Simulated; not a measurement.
**Simulated STM of Al(321)**

Wanted: filled- and empty-state images of Al(321).

Method: plane-wave DFT, r2SCAN, built-in PAW, in the first sound run; inputs show where later runs differ.

## (1) Starting point

The cell holds 17 atoms: 17 Al. Its edges and angles: a = 4.960 Å, b = 6.404 Å, c = 25.659 Å, α = 90.0°, β = 90.0°, γ = 105.0°. Vacuum lies along c.

## (2) Relaxation

The structure is relaxed first, because levels and dipoles at a surface follow the positions of the outer atoms.

File input.yaml:

```yaml
crystal:
  lattice:
    - [4.96021673, 0.0, 0.0]
    - [-1.65340558, 6.18647719, 0.0]
    - [0.0, 0.0, 25.659264238]
  atoms:
    - { symbol: Al, position: [0.28571429, 0.35714286, 0.3312643699] }
    - { symbol: Al, position: [0.71428571, 0.14285714, 0.3523563237] }
    - { symbol: Al, position: [0.14285714, 0.92857143, 0.3734482774] }
    - { symbol: Al, position: [0.57142857, 0.71428571, 0.3945402312] }
    - { symbol: Al, position: [0.0, 0.5, 0.415632185] }
    - { symbol: Al, position: [0.42857143, 0.28571429, 0.4367241387] }
    - { symbol: Al, position: [0.85714286, 0.07142857, 0.4578160925] }
    - { symbol: Al, position: [0.28571429, 0.85714286, 0.4789080462] }
    - { symbol: Al, position: [0.71428571, 0.64285714, 0.5] }
    - { symbol: Al, position: [0.14285714, 0.42857143, 0.5210919538] }
    - { symbol: Al, position: [0.57142857, 0.21428571, 0.5421839075] }
    - { symbol: Al, position: [0.0, 0.0, 0.5632758613] }
    - { symbol: Al, position: [0.42857143, 0.78571429, 0.584367815] }
    - { symbol: Al, position: [0.85714286, 0.57142857, 0.6054597688] }
    - { symbol: Al, position: [0.28571429, 0.35714286, 0.6265517226] }
    - { symbol: Al, position: [0.71428571, 0.14285714, 0.6476436763] }
    - { symbol: Al, position: [0.14285714, 0.92857143, 0.6687356301] }
kpoints:
  mp_grid: { grid: [6, 5, 1] }
hamiltonian:
  xc: r2scan
scf:
  occupations: { method: fermi_dirac, width: 0.1 }
  convergence: { dr2_threshold: 1.0e-08 }
efield:
  axis: 3
  dipole_correction: true
  ramp_position: 0.97
  ramp_width: 0.06
relax:
  f_tol: 0.015
  max_steps: 90
  constraints: [{ sites: [0, 1, 2, 3, 4] }]
output:
  write_potential: true
  write_density: true
  volumetric_format: npy
```

Command:

```console
$ dft run input.yaml --threads 2 --pin off --max-ram 3072MiB --backend cpu --events-out ev --progress --plain --runs-dir out
```

Numbers of over 12 decimals in the logs are rounded to 6 here.

Log:

```text
Engine: dft, x86_64-unknown-linux-gnu
Pseudopotentials: kind: paw
Pseudopotential: Al, paw, valence charge 3, recommended cutoff 500 eV (meta_gga), Al.paw
Functional definition: r2SCAN
  parameter k0 = 0.174
  parameter k1 = 0.065
  parameter a1 = 4.9479
  exchange = r2scan_x(k0 = k0, k1 = k1, a1 = a1)
  correlation = r2scan_c
Crystal: 17 atoms, lattice volume = 787.387 Å³
Basis set: ecut = 500 eV, 19955 PW (Γ), exchange–correlation on 160×192×768 points (64 copies of the dense FFT grid, shifted against one another)
Bands: 43, of which v1, the nominal top of the filled ones, is band 26 counted from 1 (25 counted from 0)
Symmetry: 1 space group operations
k-points: 16 of 30 (time reversal used)
Non-local potential: Al, projectors of the file, l = 0: 2, l = 1: 2, l = 2: 1
PAW form: soft (Blöchl's): semilocal exchange-correlation on the pseudo side does not see the compensation charge
PAW frozen core: Al, regenerated for the run's functional (the file was generated under x = pbe(κ = 0.804, μ = 0.219515), c = pbe(β = 0.066725))
PAW one-centre angular grid: Al, 302 points (default); XC on 160 Gauss nodes
Initial density: superposition of atomic densities (neutral atoms: chi_scale 0, normalization atom), corrected by the library's trained network
Initial wavefunctions: pseudopotential atomic-orbital guess
Functional: x = r2scan, c = r2scan; τ floored in thin density (d = 2e-4 eV/Å³)
SCF iter   1: F=—  HF=-9182.514749 eV  |F-HF|=—  |Δ(HF+E_count)|=         —  Δρ=2.31e-3  dr2=8.19e-2  dr2_τ=5.68e-2  ethr=1.77e-3  p=-0.000 e·Å  D=-1.87e-10 V/Å  ΔV_dip=0.00 eV  dr2_dipole=2.75e-7  V_vac-E_F(+/−)=4.01/4.01 eV  ⟨swp⟩=12.4  Hψ=4702  notcnv=0  defer=4
efield: sawtooth ramp at fractional position 0.9700 (set: `efield.ramp_position`, or a place that a band, a saddle search or an elastic batch's reference lends), width 0.0600; the density the first Hamiltonian is built on has a dipole p = -0.000 e·Å; the dipole correction subtracts the counter field D = -1.87e-10 V/Å, which shifts the + side's vacuum level by +0.00 eV against the − side's; the planar-averaged density in the ramp window peaks in size at 2.9e-6 e/Å³
preconditioner: auto → LDOS  [metal: Δε(μ)=0.017 eV  Ē_g=6.572 eV  σ=0.100 eV  W_gap=0.04  n_scr=68 (ndim 8)  ℏωp=9.5 eV  f_vac=0.514  D(μ)=6.19/eV (n_scr^D=18)  β→1.0]
SCF iter   2: F=—  HF=-9182.616074 eV  |F-HF|=—  |Δ(HF+E_count)|=   1.01e-1  Δρ=7.00e-4  dr2=4.78e-3  dr2_τ=3.10e-5  ethr=1.61e-4  p=-0.000 e·Å  D=-1.50e-5 V/Å  ΔV_dip=0.00 eV  dr2_dipole=1.17e-6  V_vac-E_F(+/−)=4.21/4.21 eV  ⟨swp⟩=2.4  Hψ=1488  notcnv=0  defer=23
SCF iter   3: F=—  HF=-9182.617475 eV  |F-HF|=—  |Δ(HF+E_count)|=   1.40e-3  Δρ=1.84e-4  dr2=6.29e-4  dr2_τ=2.45e-6  ethr=9.38e-6  p=0.000 e·Å  D=1.73e-5 V/Å  ΔV_dip=-0.00 eV  dr2_dipole=3.35e-7  V_vac-E_F(+/−)=4.22/4.22 eV  ⟨swp⟩=2.1  Hψ=1193  notcnv=0  defer=23
SCF iter   4: F=—  HF=-9182.617551 eV  |F-HF|=—  |Δ(HF+E_count)|=   7.60e-5  Δρ=3.85e-5  dr2=1.60e-5  dr2_τ=8.96e-8  ethr=1.23e-6  p=-0.000 e·Å  D=-3.58e-6 V/Å  ΔV_dip=0.00 eV  dr2_dipole=5.61e-9  V_vac-E_F(+/−)=4.23/4.23 eV  ⟨swp⟩=2.2  Hψ=1011  notcnv=0  defer=23
SCF iter   5: F=—  HF=-9182.617563 eV  |F-HF|=—  |Δ(HF+E_count)|=   1.28e-5  Δρ=1.00e-5  dr2=1.46e-6  dr2_τ=5.44e-9  ethr=3.14e-8  p=0.000 e·Å  D=1.25e-6 V/Å  ΔV_dip=-0.00 eV  dr2_dipole=2.02e-11  V_vac-E_F(+/−)=4.23/4.23 eV  ⟨swp⟩=2.8  Hψ=1309  notcnv=0  defer=23
SCF iter   6: F=—  HF=-9182.617608 eV  |F-HF|=—  |Δ(HF+E_count)|=   4.46e-5  Δρ=2.37e-6  dr2=7.41e-8  dr2_τ=3.11e-10  ethr=2.87e-9  p=-0.000 e·Å  D=-9.70e-8 V/Å  ΔV_dip=0.00 eV  dr2_dipole=3.17e-12  V_vac-E_F(+/−)=4.24/4.24 eV  ⟨swp⟩=2.0  Hψ=1084  notcnv=0  defer=23
SCF iter   7: F=-9182.617608 eV  HF=-9182.617608 eV  |F-HF|=6.17e-10  |Δ(HF+E_count)|=   4.36e-8  Δρ=4.47e-7  dr2=3.37e-9  dr2_τ=1.46e-11  ethr=1.96e-11  p=0.000 e·Å  D=2.21e-8 V/Å  ΔV_dip=-0.00 eV  dr2_dipole=2.20e-13  V_vac-E_F(+/−)=4.24/4.24 eV  ⟨swp⟩=11.0  Hψ=4758  notcnv=0
SCF 1 converged in 7 iterations: F = -9182.617608 eV  dr2 = 3.37e-9
  greatest PAW one-centre occupation: 0.495 electrons in one spin orbital (limit 2), on the Al atom at site 16 (counted from 0), in its partial waves of l = 0
relax step   1: F+E_penalty+E_count = -9182.61760803 eV  Δ(F+E_penalty+E_count) = +0.000e0 eV  max|allowed force component| = 4.938e-1 eV/Å  Δτ_max = 0.0000 Å  (7 SCF iters, accepted)
Initial density: handed on by an earlier stage of this run
Initial wavefunctions: those handed on with the density
iter 1 solved again at ethr=1.66e-4 eV; its pass at ethr=3.10e-3 eV (dr2=8.45e-2 eV) is discarded
SCF iter   1: F=—  HF=-9182.707052 eV  |F-HF|=—  |Δ(HF+E_count)|=         —  Δρ=1.79e-3  dr2=9.73e-2  dr2_τ=2.32e-3  ethr=1.66e-4  p=0.000 e·Å  D=3.12e-8 V/Å  ΔV_dip=-0.00 eV  dr2_dipole=4.14e-4  V_vac-E_F(+/−)=4.28/4.28 eV  ⟨swp⟩=1.8  Hψ=3234  notcnv=0  defer=21
efield: sawtooth ramp at fractional position 0.9700 (set: `efield.ramp_position`, or a place that a band, a saddle search or an elastic batch's reference lends), width 0.0600; the density the first Hamiltonian is built on has a dipole p = 0.000 e·Å; the dipole correction subtracts the counter field D = 3.12e-8 V/Å, which shifts the + side's vacuum level by -0.00 eV against the − side's; the planar-averaged density in the ramp window peaks in size at 1.7e-7 e/Å³
eigensolver tolerance schedule calibrated: the retry pair's looser diagonalisation under-reported the residual by θ = 0.13 (0.10/decade); ethr = c·dr2/N_el runs at the constant in force after the calibration composes with the one it found (an armed cap, an earlier calibration), c = 9.4e-2
preconditioner: auto → LDOS  [metal: Δε(μ)=0.060 eV  Ē_g=6.646 eV  σ=0.100 eV  W_gap=0.15  n_scr=68 (ndim 8)  ℏωp=9.5 eV  f_vac=0.520  D(μ)=5.86/eV (n_scr^D=18)  β→1.0]
SCF iter   2: F=—  HF=-9182.738581 eV  |F-HF|=—  |Δ(HF+E_count)|=   3.15e-2  Δρ=6.65e-4  dr2=1.50e-2  dr2_τ=5.44e-5  ethr=1.66e-4  p=0.019 e·Å  D=4.29e-3 V/Å  ΔV_dip=-0.11 eV  dr2_dipole=7.78e-4  V_vac-E_F(+/−)=4.17/4.28 eV  ⟨swp⟩=2.0  Hψ=1213  notcnv=0  defer=21
SCF iter   3: F=—  HF=-9182.737164 eV  |F-HF|=—  |Δ(HF+E_count)|=   1.42e-3  Δρ=1.52e-4  dr2=5.54e-4  dr2_τ=1.95e-6  ethr=2.77e-5  p=0.002 e·Å  D=4.36e-4 V/Å  ΔV_dip=-0.01 eV  dr2_dipole=7.44e-7  V_vac-E_F(+/−)=4.26/4.27 eV  ⟨swp⟩=2.3  Hψ=1156  notcnv=0  defer=21
SCF iter   4: F=—  HF=-9182.737285 eV  |F-HF|=—  |Δ(HF+E_count)|=   1.20e-4  Δρ=3.51e-5  dr2=1.92e-5  dr2_τ=1.20e-7  ethr=1.02e-6  p=0.001 e·Å  D=1.58e-4 V/Å  ΔV_dip=-0.00 eV  dr2_dipole=2.75e-7  V_vac-E_F(+/−)=4.27/4.27 eV  ⟨swp⟩=2.5  Hψ=1089  notcnv=0  defer=21
[...]
SCF iter   3: F=—  HF=-9182.759706 eV  |F-HF|=—  |Δ(HF+E_count)|=   4.86e-6  Δρ=7.54e-6  dr2=1.65e-6  dr2_τ=5.92e-9  ethr=3.68e-8  p=0.002 e·Å  D=5.31e-4 V/Å  ΔV_dip=-0.01 eV  dr2_dipole=2.81e-7  V_vac-E_F(+/−)=4.27/4.28 eV  ⟨swp⟩=2.5  Hψ=1140  notcnv=0  defer=33
SCF iter   4: F=—  HF=-9182.759750 eV  |F-HF|=—  |Δ(HF+E_count)|=   4.45e-5  Δρ=1.78e-6  dr2=9.77e-8  dr2_τ=2.71e-10  ethr=3.24e-9  p=0.002 e·Å  D=5.43e-4 V/Å  ΔV_dip=-0.01 eV  dr2_dipole=3.46e-8  V_vac-E_F(+/−)=4.27/4.28 eV  ⟨swp⟩=2.5  Hψ=1054  notcnv=0  defer=33
SCF iter   5: F=-9182.759750 eV  HF=-9182.759750 eV  |F-HF|=3.86e-10  |Δ(HF+E_count)|=   3.18e-8  Δρ=5.90e-7  dr2=6.42e-9  dr2_τ=2.13e-11  ethr=1.96e-11  p=0.002 e·Å  D=5.45e-4 V/Å  ΔV_dip=-0.01 eV  dr2_dipole=5.22e-11  V_vac-E_F(+/−)=4.27/4.28 eV  ⟨swp⟩=10.2  Hψ=4465  notcnv=0
SCF 5 converged in 5 iterations: F = -9182.759750 eV  dr2 = 6.42e-9
relax step   5: F+E_penalty+E_count = -9182.75975007 eV  Δ(F+E_penalty+E_count) = -1.295e-4 eV  max|allowed force component| = 1.305e-3 eV/Å  Δτ_max = 0.0142 Å  (5 SCF iters, accepted)
NSCF: frozen V_eff on 16 k-points
the band table was solved once a step of the walk had ended and its energy, with any forces and stress, was formed, with the checks that follow a solve (5170 applications of the Hamiltonian). They found nothing against the state; the energy, forces and stress were not computed again (output.eigenvalues in the input reference)
iter 1 solved again at ethr=1.26e-11 eV; its pass at ethr=3.10e-3 eV (dr2=6.41e-9 eV) is discarded
SCF iter   1: F=—  HF=-9182.759750 eV  |F-HF|=—  |Δ(HF+E_count)|=         —  Δρ=5.90e-7  dr2=6.42e-9  dr2_τ=2.13e-11  ethr=1.26e-11  p=0.002 e·Å  D=5.45e-4 V/Å  ΔV_dip=-0.01 eV  dr2_dipole=5.22e-11  V_vac-E_F(+/−)=4.27/4.28 eV  ⟨swp⟩=1.0  Hψ=2629  notcnv=0
efield: sawtooth ramp at fractional position 0.9700 (kept from the solve that this one continues, or follows in the run), width 0.0600; the density the first Hamiltonian is built on has a dipole p = 0.002 e·Å; the dipole correction subtracts the counter field D = 5.45e-4 V/Å, which shifts the + side's vacuum level by -0.01 eV against the − side's; the planar-averaged density in the ramp window peaks in size at 1.0e-7 e/Å³
preconditioner: auto → LDOS  [metal: Δε(μ)=0.046 eV  Ē_g=6.670 eV  σ=0.100 eV  W_gap=0.11  n_scr=68 (ndim 8)  ℏωp=9.5 eV  f_vac=0.522  D(μ)=5.81/eV (n_scr^D=18)  β→1.0]
SCF iter   2: F=-9182.759750 eV  HF=-9182.759750 eV  |F-HF|=2.60e-10  |Δ(HF+E_count)|=   2.51e-9  Δρ=2.90e-7  dr2=1.81e-9  dr2_τ=8.10e-12  ethr=1.26e-11  p=0.002 e·Å  D=5.46e-4 V/Å  ΔV_dip=-0.01 eV  dr2_dipole=3.40e-12  V_vac-E_F(+/−)=4.27/4.28 eV  ⟨swp⟩=9.9  Hψ=4140  notcnv=0
SCF 6 converged in 2 iterations: F = -9182.759750 eV  dr2 = 1.81e-9
NSCF: frozen V_eff on 16 k-points
the band table was solved once a step of the walk had ended and its energy, with any forces and stress, was formed, with the checks that follow a solve (3875 applications of the Hamiltonian). They found nothing against the state; the energy, forces and stress were not computed again (output.eigenvalues in the input reference)
WARN: The output density's exchange-correlation potential varies sharply where the density is thin. Do not read a vacuum level from v_tot or v_xc, or from such a field of the output density. On a cell that repeats whose density bears no net charge and no dipole along the vacuum's axis use v_es (v_loc + v_h of the components); under efield.dipole_correction with no amplitude use v_es + v_field, which holds any externa [...]
SCF converged after 2 iterations
Free energy (F): -9182.759750 eV
Harris-Foulkes:  -9182.759750 eV  (|F-HF|=2.60e-10)
Internal energy: -9182.561509 eV  (E = F + TS)
E sigma→0 (E₀):  -9182.660630 eV
Entropy (-TS):   -0.198241 eV (-11.661 meV/atom)
Fermi energy:    0.125157 eV
Dipole field:    D = 0.000545 V/Å  (p = 0.002370 e·Å, saw-weighted, corrected)
Work function:   Φ+ = 4.2681 eV   Φ− = 4.2821 eV
Levels:          The Fermi level and band energies are counted from a zero that moves with the ramp; work functions are not
--- Per-component energies (eV) ---
  E_band       = -217.512531
  E_kinetic    = 374.896566
  E_local      = -13398.492578  (includes V_loc(G=0)·N_el)
  E_nonlocal   = 166.173535
  E_hartree    = 6595.351486
  E_xc         = -613.085220
  E_vxc        = -513.996635  (∫ρ·V_xc dr)
  E_paw        = -8042.081956  (= ΣΔE_a)
  E_vpaw       = -57.308318  (= ΣTr[D̂ρ^β])
  E_aug_tail   = -0.000013  (compensation charges beyond the density's cutoff)
  E_vtau       = 20.509734  (kinetic-family band-sum trace: ∫τ·v_τ [+ j·A + Jᵃ·Aᵃ] dr)
  E_efield     = 0.000001  (sawtooth field / dipole correction)
  E_vefield    = 0.002157  (∫n·V_field dr)
  E_ewald      = 5735.698508
  E_core_change = -1.021837  (= ΣΔE_core)
  E_smearing   = -0.198241  (= −TS)
  E_closure    = -0.000000  (closes the sum)
  Σ components = -9182.759750   (vs F -9182.759750, Δ=0.00e0)
--- Forces (eV/Å), atoms counted from 1 ---
  atom   1  Al     0.01299526    -0.13148163     0.36002664
  atom   2  Al     0.03919295     0.18532706     0.10080429
  atom   3  Al    -0.00324485    -0.05114084     0.15229404
  atom   4  Al     0.00213597    -0.03819961    -0.29070183
  atom   5  Al    -0.05458169     0.03624182    -0.32185530
  atom   6  Al     0.00033699     0.00018922    -0.00018184
  atom   7  Al    -0.00028780     0.00038983    -0.00028767
  atom   8  Al     0.00050903     0.00001239     0.00005703
  atom   9  Al    -0.00020756     0.00003616    -0.00021539
  atom  10  Al     0.00104636    -0.00007425    -0.00033940
  atom  11  Al     0.00015670     0.00015854     0.00005947
  atom  12  Al     0.00051380    -0.00038211     0.00020639
  atom  13  Al     0.00065850    -0.00065264     0.00009067
  atom  14  Al     0.00002107    -0.00131806     0.00065488
  atom  15  Al    -0.00038238     0.00092620    -0.00041282
  atom  16  Al     0.00081481    -0.00055750    -0.00045185
  atom  17  Al     0.00032028     0.00052881     0.00026966
  max |Σ_I F_I| component: 1.70e-5 eV/Å
--- Band table (eV; the first three rows and the last of 16) ---
  k-point 0: bands = [... 22 lower, -1.0718, -0.8538, -0.3059, -0.0140, 0.5311, 0.9078, 1.0240, 1.1384, ... 13 higher]
  k-point 1: bands = [... 22 lower, -1.0578, -0.6392, -0.3304, -0.1378, 0.3505, 0.3986, 0.7330, 0.9556, ... 13 higher]
  k-point 2: bands = [... 22 lower, -0.9077, -0.7220, -0.4863, -0.1392, -0.0554, 0.1531, 0.6104, 0.7407, ... 13 higher]
  k-point 15: bands = [... 22 lower, -0.2775, -0.1140, -0.0604, 0.6329, 1.1758, 1.2628, 1.3796, 1.6534, ... 13 higher]
--- Relaxed structure (5 steps of the walk, 5 accepted, 0 SCFs on fresh bases) ---
  F+E_penalty+E_count = -9182.75975007 eV   max|allowed force component| = 1.305e-3 eV/Å
  atoms:
    - { symbol: Al, position: [0.28571429, 0.35714286, 0.3312643699] }
    - { symbol: Al, position: [0.714286, 0.14285714, 0.3523563237] }
    - { symbol: Al, position: [0.142857, 0.92857143, 0.373448] }
    - { symbol: Al, position: [0.57142857, 0.71428571, 0.3945402312] }
    - { symbol: Al, position: [2.7755575615628914e-17, 0.5, 0.415632] }
    - { symbol: Al, position: [0.424560, 0.284900, 0.434679] }
    - { symbol: Al, position: [0.852275, 0.065895, 0.456135] }
    - { symbol: Al, position: [0.280593, 0.851007, 0.477337] }
    - { symbol: Al, position: [0.705771, 0.632634, 0.498260] }
    - { symbol: Al, position: [0.132146, 0.418993, 0.517224] }
    - { symbol: Al, position: [0.562495, 0.202745, 0.537207] }
    - { symbol: Al, position: [-0.013170, -0.017403, 0.557731] }
    - { symbol: Al, position: [0.413793, 0.763506, 0.581506] }
    - { symbol: Al, position: [0.841496, 0.553959, 0.604514] }
    - { symbol: Al, position: [0.269347, 0.339480, 0.618328] }
    - { symbol: Al, position: [0.692675, 0.118388, 0.639981] }
    - { symbol: Al, position: [0.124883, 0.923902, 0.658439] }
```

It took 2 min on 2 threads of AMD EPYC 9R45, shared host; peak memory 2.5 GiB.

Relaxation path:

```csv
step,energy less that of the first step (eV),largest force component (eV/Å)
1,0.0000,0.4938
2,-0.1197,0.0989
3,-0.1409,0.0232
4,-0.1420,0.0056
5,-0.1421,0.0013
```

The atoms that moved most (Å):

```csv
atom,dx,dy,dz,length
Al17,-0.081,-0.029,-0.264,0.278
Al16,-0.067,-0.151,-0.197,0.257
Al15,-0.052,-0.109,-0.211,0.243
Al12,-0.037,-0.108,-0.142,0.182
Al13,-0.037,-0.137,-0.073,0.160
Al11,-0.025,-0.071,-0.128,0.148
Al10,-0.037,-0.059,-0.099,0.121
Al14,-0.049,-0.108,-0.024,0.121
```

Numbers from this step:

```yaml
energy_at_zero_smearing: -9182.6606 eV
work_function_upper_face: 4.268 eV
dipole_along_the_normal: 0.002370 e·Å
```

The relaxation took 5 steps and lowered the energy by 0.14 eV; the largest force on the free atoms ends at 0.0013 eV/Å.

The work function of the upper face is 4.27 eV.

(Part 1 of 3 ends here.)

[Logs are printed without paths, hosts, clocks, repeated set-up lines and the standing remarks that a program may print on its own settings, such as how far it seeks lower states.]

[Hosts, paths, dates, database ids (printed as entryN), source tags and the programs' standing remarks are cut or masked in the printed files.]
